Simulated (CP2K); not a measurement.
**Core excitations of 1,3-dithiolane**

Wanted: line positions and strengths at the C K edge of 1,3-dithiolane.

Calculated with CP2K 2026.2; linear-response TDDFT with core-valence separation, all-electron GAPW.

Most raw output is cut from this account.

### 1. The starting structure

Bond lengths: C1–C2 1.515 Å, C2–S3 1.811 Å, S3–C4 1.811 Å, C1–S5 1.811 Å, C4–S5 1.810 Å, C1–H6 1.096 Å, C1–H7 1.094 Å, C2–H8 1.094 Å, C2–H9 1.096 Å, C4–H10 1.093 Å, C4–H11 1.093 Å. Angles: C1–C2–S3 107.5°, C1–C2–H8 111.0°, C1–C2–H9 111.5°, S3–C2–H8 109.8°, S3–C2–H9 109.2°, H8–C2–H9 107.8°, C2–C1–S5 107.5°, C2–C1–H6 111.5°, C2–C1–H7 111.0°, S5–C1–H6 109.2°, S5–C1–H7 109.8°, H6–C1–H7 107.8°, C2–S3–C4 96.7°, S3–C4–S5 110.7°.

### 2. Geometry

The start structure is a rough guess, built from the bonding pattern.

Contents of run.inp:

```
&GLOBAL
  PROJECT mol
  RUN_TYPE GEO_OPT
  PRINT_LEVEL LOW
  PREFERRED_DIAG_LIBRARY SCALAPACK
&END GLOBAL
&MOTION
  &GEO_OPT
    OPTIMIZER BFGS
    MAX_ITER 60
    MAX_FORCE 6.0E-4
    MAX_DR 6.0E-3
    RMS_DR 3.0E-3
  &END GEO_OPT
&END MOTION
&FORCE_EVAL
  &DFT
    BASIS_SET_FILE_NAME BASIS_MOLOPT_UZH
    POTENTIAL_FILE_NAME POTENTIAL_UZH
    CHARGE 0
    &MGRID
      CUTOFF 320
      REL_CUTOFF 40
    &END MGRID
    &SCF
      EPS_SCF 1.0E-6
      MAX_SCF 60
    &END SCF
    &XC
      &XC_FUNCTIONAL PBE
      &END XC_FUNCTIONAL
    &END XC
  &END DFT
  &SUBSYS
    &CELL
      ABC 12 12 12
      PERIODIC XYZ
    &END CELL
    &TOPOLOGY
      &CENTER_COORDINATES
      &END CENTER_COORDINATES
    &END TOPOLOGY
    &COORD
      C    -0.662700    0.991700   -0.198400
      C    -1.129400   -0.411900    0.129000
      S     0.217700   -1.243600    1.008400
      C     1.574700   -0.509400    0.060900
      S     0.973900    0.858100   -0.962200
      H    -0.590300    1.611400    0.702200
      H    -1.354900    1.484100   -0.887800
      H    -2.025100   -0.390700    0.757000
      H    -1.370400   -0.977100   -0.778100
      H     2.340000   -0.142400    0.750100
      H     2.026600   -1.270200   -0.581100
    &END COORD
    &KIND C
      BASIS_SET TZV2P-MOLOPT-PBE-GTH-q4
      POTENTIAL GTH-PBE-q4
    &END KIND
    &KIND S
      BASIS_SET TZV2P-MOLOPT-PBE-GTH-q6
      POTENTIAL GTH-PBE-q6
    &END KIND
    &KIND H
      BASIS_SET TZV2P-MOLOPT-PBE-GTH-q1
      POTENTIAL GTH-PBE-q1
    &END KIND
  &END SUBSYS
&END FORCE_EVAL
```

The run is started by

```bash
> OMP_NUM_THREADS=2 cp2k.psmp -i run.inp -o run.out
```

The job ended after 1.9 min (2 threads of Arm Neoverse V1, shared host; peak memory 1 GiB).

The optimisation converged. Bond lengths (Å): C1–C2 1.523, C1–S5 1.820, C2–S3 1.820, S3–C4 1.831, C4–S5 1.831, C–H 1.097 to 1.100.

### 3. C K edge, PBEh(45%), aug-cc-pVDZ

One atom of each bonding pattern is excited: C1 (bonded to C, S and 2 H), counted 2 times and C4 (bonded to 2 S and 2 H).

Contents of run.inp:

```
&GLOBAL
  PROJECT mol
  RUN_TYPE ENERGY
  PRINT_LEVEL LOW
  PREFERRED_DIAG_LIBRARY SCALAPACK
&END GLOBAL
&FORCE_EVAL
  &DFT
    BASIS_SET_FILE_NAME EMSL_BASIS_SETS
    POTENTIAL_FILE_NAME POTENTIAL
    AUTO_BASIS RI_XAS MEDIUM
    CHARGE 0
    &MGRID
      CUTOFF 300
      REL_CUTOFF 50
      NGRIDS 5
    &END MGRID
    &QS
      METHOD GAPW
    &END QS
    &POISSON
      PERIODIC NONE
      PSOLVER WAVELET
    &END POISSON
    &SCF
      SCF_GUESS ATOMIC
      EPS_SCF 1.0E-07
      MAX_SCF 60
    &END SCF
    &XC
      &XC_FUNCTIONAL
        &HYB_GGA_XC_PBEH
          _BETA 0.45
        &END HYB_GGA_XC_PBEH
      &END XC_FUNCTIONAL
      &HF
        FRACTION 0.45
        &MEMORY
          MAX_MEMORY 3600
        &END MEMORY
      &END HF
    &END XC
    &XAS_TDP
      &DONOR_STATES
        DEFINE_EXCITED BY_INDEX
        ATOM_LIST 1 4
        STATE_TYPES 1s 1s
        N_SEARCH 13
        LOCALIZE
      &END DONOR_STATES
      TAMM_DANCOFF T
      N_EXCITED 30
      GRID C 150 200
      &KERNEL
        RI_REGION 3
        &XC_FUNCTIONAL
          &HYB_GGA_XC_PBEH
            _BETA 0.45
          &END HYB_GGA_XC_PBEH
        &END XC_FUNCTIONAL
        &EXACT_EXCHANGE
          FRACTION 0.45
        &END EXACT_EXCHANGE
      &END KERNEL
    &END XAS_TDP
    &LOCALIZE
    &END LOCALIZE
  &END DFT
  &SUBSYS
    &CELL
      ABC 13 13 13
      PERIODIC NONE
    &END CELL
    &TOPOLOGY
      &CENTER_COORDINATES
      &END CENTER_COORDINATES
    &END TOPOLOGY
    &COORD
      C    -0.666462    0.998379   -0.194725
      C    -1.135249   -0.414841    0.125245
      S     0.210155   -1.236168    1.034749
      C     1.581400   -0.511579    0.061221
      S     0.964868    0.855580   -0.989306
      H    -0.605559    1.610306    0.714676
      H    -1.325923    1.496550   -0.920098
      H    -2.010831   -0.417503    0.790596
      H    -1.380312   -0.967010   -0.791595
      H     2.336376   -0.153924    0.772224
      H     2.031537   -1.259789   -0.602986
    &END COORD
    &KIND C
      BASIS_SET aug-cc-pVDZ
      POTENTIAL ALL
    &END KIND
    &KIND S
      BASIS_SET aug-cc-pVDZ
      POTENTIAL ALL
    &END KIND
    &KIND H
      BASIS_SET aug-cc-pVDZ
      POTENTIAL ALL
    &END KIND
  &END SUBSYS
&END FORCE_EVAL
```

It took 84 s on 2 threads; peak memory 1.9 GiB.

177 basis functions. The leading line of an atom is its first one with 35 % of the strongest within 2.5 eV of its lowest line over the strength cut. The first lines with a strength over 0.0015, states within 0.01 eV together:

```csv
atom,energy (eV),states,"strength, one atom"
"C1 (bonded to C, S and 2 H), 2 alike",283.83,1,0.0394
,284.90,1,0.0155
,285.42,1,0.0219
,285.75,1,0.0050
,285.87,1,0.0017
,286.78,1,0.0100
,286.94,1,0.0037
C4 (bonded to 2 S and 2 H),284.29,1,0.0208
,284.38,1,0.0603
,285.44,1,0.0081
,285.94,1,0.0218
,286.37,1,0.0096
,286.58,1,0.0034
,287.17,1,0.0041
```

On this uncorrected scale the thresholds (GW2X ionisation energy less its shift, from the run below) lie at C1 287.1 and C4 287.5 eV; lines above them are discretised continuum.

Broadened with Gaussians of full width 0.5 eV, alike atoms added (oscillator strength per eV; rows of zeros left out):

```csv
E (eV),sum,C1,C4
283.25,0.004,0.004,0.000
283.50,0.046,0.046,0.000
283.75,0.141,0.138,0.003
284.00,0.145,0.106,0.039
284.25,0.154,0.021,0.133
284.50,0.130,0.011,0.119
284.75,0.074,0.046,0.028
285.00,0.067,0.063,0.004
285.25,0.086,0.075,0.011
285.50,0.108,0.089,0.020
285.75,0.083,0.050,0.033
286.00,0.062,0.019,0.043
286.25,0.041,0.010,0.031
286.50,0.046,0.024,0.022
286.75,0.060,0.050,0.010
287.00,0.048,0.039,0.009
287.25,0.027,0.016,0.011
287.50,0.029,0.025,0.004
287.75,0.066,0.064,0.002
288.00,0.098,0.089,0.009
288.25,0.080,0.061,0.020
288.50,0.058,0.027,0.031
288.75,0.051,0.015,0.036
289.00,0.039,0.016,0.023
289.25,0.035,0.026,0.010
289.50,0.035,0.031,0.004
289.75,0.038,0.035,0.003
290.00,0.024,0.022,0.001
290.25,0.011,0.010,0.002
290.50,0.010,0.005,0.004
290.75,0.012,0.008,0.004
```

### 4. GW2X correction, C K edge

Changed: GW2X switched on. The orbitals of the earlier run with this functional and basis are copied in, so most of the SCF is skipped.

run.inp: that of step 3 with these lines changed.

```diff
@@ -25,3 +25,3 @@
     &SCF
-      SCF_GUESS ATOMIC
+      SCF_GUESS RESTART
       EPS_SCF 1.0E-07
@@ -64,2 +64,4 @@
       &END KERNEL
+      &GW2X
+      &END GW2X
     &END XAS_TDP
```

It took 38 s on 2 threads; peak memory 1.9 GiB.

The closing ENERGY line (-912.157 Ha) differs from the SCF total energy (-913.988 Ha); it is printed after the GW2X step and isn't used here.

Against PBEh(45%) in aug-cc-pVDZ, the leading lines move by +5.54 eV (C1, to 289.37) and +5.18 eV (C4, to 289.56).

```csv
atom,GW2X shift (eV),core ionisation energy (eV),leading line (eV),term value (eV)
C1,5.54,292.63,289.37,3.26
C4,5.18,292.69,289.56,3.13
```

### 5. Another functional, C K edge

Changed: functional from PBEh(45%) to PBE.

run.inp: that of step 3 with these lines changed.

```diff
@@ -31,12 +31,5 @@
       &XC_FUNCTIONAL
-        &HYB_GGA_XC_PBEH
-          _BETA 0.45
-        &END HYB_GGA_XC_PBEH
+        &PBE
+        &END PBE
       &END XC_FUNCTIONAL
-      &HF
-        FRACTION 0.45
-        &MEMORY
-          MAX_MEMORY 3600
-        &END MEMORY
-      &END HF
     &END XC
@@ -56,9 +49,5 @@
         &XC_FUNCTIONAL
-          &HYB_GGA_XC_PBEH
-            _BETA 0.45
-          &END HYB_GGA_XC_PBEH
+          &PBE
+          &END PBE
         &END XC_FUNCTIONAL
-        &EXACT_EXCHANGE
-          FRACTION 0.45
-        &END EXACT_EXCHANGE
       &END KERNEL
```

Run time: 53 s. Hardware: 2 threads; peak memory 1.2 GiB.

Against PBEh(45%) in aug-cc-pVDZ, the leading line moves by -14.41 eV, to 269.42 eV; the strength of C1's goes from 0.0394 to 0.0044, so the two may not be the same state. For C4 the rule picks another line of the list in the two runs, so no shift is given. The next line of C1 over the strength cut lies 1.20 eV higher, against 1.07.

### 6. Another basis, C K edge

Changed: basis from aug-cc-pVDZ to aug-pc-1.

run.inp: that of step 3 with these lines changed.

```diff
@@ -91,3 +91,3 @@
     &KIND C
-      BASIS_SET aug-cc-pVDZ
+      BASIS_SET aug-pc-1
       POTENTIAL ALL
@@ -95,3 +95,3 @@
     &KIND S
-      BASIS_SET aug-cc-pVDZ
+      BASIS_SET aug-pc-1
       POTENTIAL ALL
@@ -99,3 +99,3 @@
     &KIND H
-      BASIS_SET aug-cc-pVDZ
+      BASIS_SET aug-pc-1
       POTENTIAL ALL
```

Wall time 78 s (2 threads); peak memory 1.9 GiB.

Against PBEh(45%) in aug-cc-pVDZ, the leading lines move by -0.32 eV (C1, to 283.51) and -0.32 eV (C4, to 284.06).

```csv
atom,energy (eV),states,"strength, one atom"
"C1 (bonded to C, S and 2 H), 2 alike",283.51,1,0.0408
,284.62,1,0.0160
,285.16,1,0.0221
,285.44,1,0.0057
C4 (bonded to 2 S and 2 H),283.96,1,0.0211
,284.06,1,0.0629
,285.15,1,0.0087
,285.65,1,0.0221
```

### 7. Full TDDFT, C K edge

Changed: the Tamm–Dancoff approximation dropped. The orbitals of the earlier run with this functional and basis are copied in, so most of the SCF is skipped.

run.inp: that of step 3 with these lines changed.

```diff
@@ -25,3 +25,3 @@
     &SCF
-      SCF_GUESS ATOMIC
+      SCF_GUESS RESTART
       EPS_SCF 1.0E-07
@@ -50,3 +50,3 @@
       &END DONOR_STATES
-      TAMM_DANCOFF T
+      TAMM_DANCOFF F
       N_EXCITED 30
```

Wall time 36 s (2 threads); peak memory 1.8 GiB.

Against PBEh(45%) in aug-cc-pVDZ, the leading lines move by -0.01 eV (C1, to 283.82) and 0.00 eV (C4, to 284.38).

### 8. Another input, C K edge

In this try the input is made faulty on purpose, to show what that does.

run.inp: that of step 3 with these lines changed.

```diff
@@ -13,3 +13,3 @@
     &MGRID
-      CUTOFF 300
+      CUTOFF 60
       REL_CUTOFF 50
```

Run time: 45 s. Hardware: 2 threads; peak memory 1.2 GiB; 80 s of CPU time.

The input has a fault: the plane-wave cutoff is far too low. Against PBEh(45%) in aug-cc-pVDZ, the leading line moves by +12.45 eV, to 296.28 eV; the strength of C1's goes from 0.0394 to 0.0376. For C4 the rule picks another line of the list in the two runs, so no shift is given. The next line of C1 over the strength cut lies 1.16 eV higher, against 1.07.

```csv
atom,energy (eV),states,"strength, one atom"
"C1 (bonded to C, S and 2 H), 2 alike",296.28,1,0.0376
,297.44,1,0.0173
,297.97,1,0.0239
,298.19,1,0.0060
C4 (bonded to 2 S and 2 H),287.05,1,0.0646
,287.19,1,0.0211
,288.68,1,0.0080
,289.12,1,0.0252
```

### 9. The C K edge level by level

```csv
level,exact exchange (%),C1 (eV),C4 (eV)
PBE,0,269.42,271.92*
PBEh(45%),45,283.83,284.38*
PBEh(45%) + GW2X,45,289.37,289.56*
```

Leading lines; a star marks one with a weaker line over the strength cut below it.

### 10. What came out

| Property | Result |
| --- | --- |
| C 1s ionisation energy, PBEh(45%) + GW2X | C1 292.63 and C4 292.69 eV |
| C K edge, leading lines, PBEh(45%) + GW2X | C1 289.37 eV and C4 289.56 eV |

**Reading.** At the C K edge the leading line of C1 moves from 269.4 eV (PBE) to 283.8 eV (PBEh(45%)); with GW2X it lies at 289.4 eV (PBEh(45%)). At PBEh(45%) + GW2X the leading lines run from C1 (bonded to C, S and 2 H) to C4 (bonded to 2 S and 2 H) over 0.19 eV. Lines are vertical, at one geometry, with no vibrational structure. GW2X ionisation energies and lines can be off by 1 to 2 eV either way, and a good line position may hide errors that cancel. These values hold no scalar relativity, about 0.1 eV for C 1s. Rydberg lines, and the discretised continuum above threshold, depend on the basis and the box.

[Logs are printed without paths, hosts, clocks, repeated set-up lines and the standing remarks that a program may print on its own settings, such as how far it seeks lower states.]

[Hosts, paths, dates, database ids (printed as entryN), source tags and the programs' standing remarks are cut or masked in the printed files.]
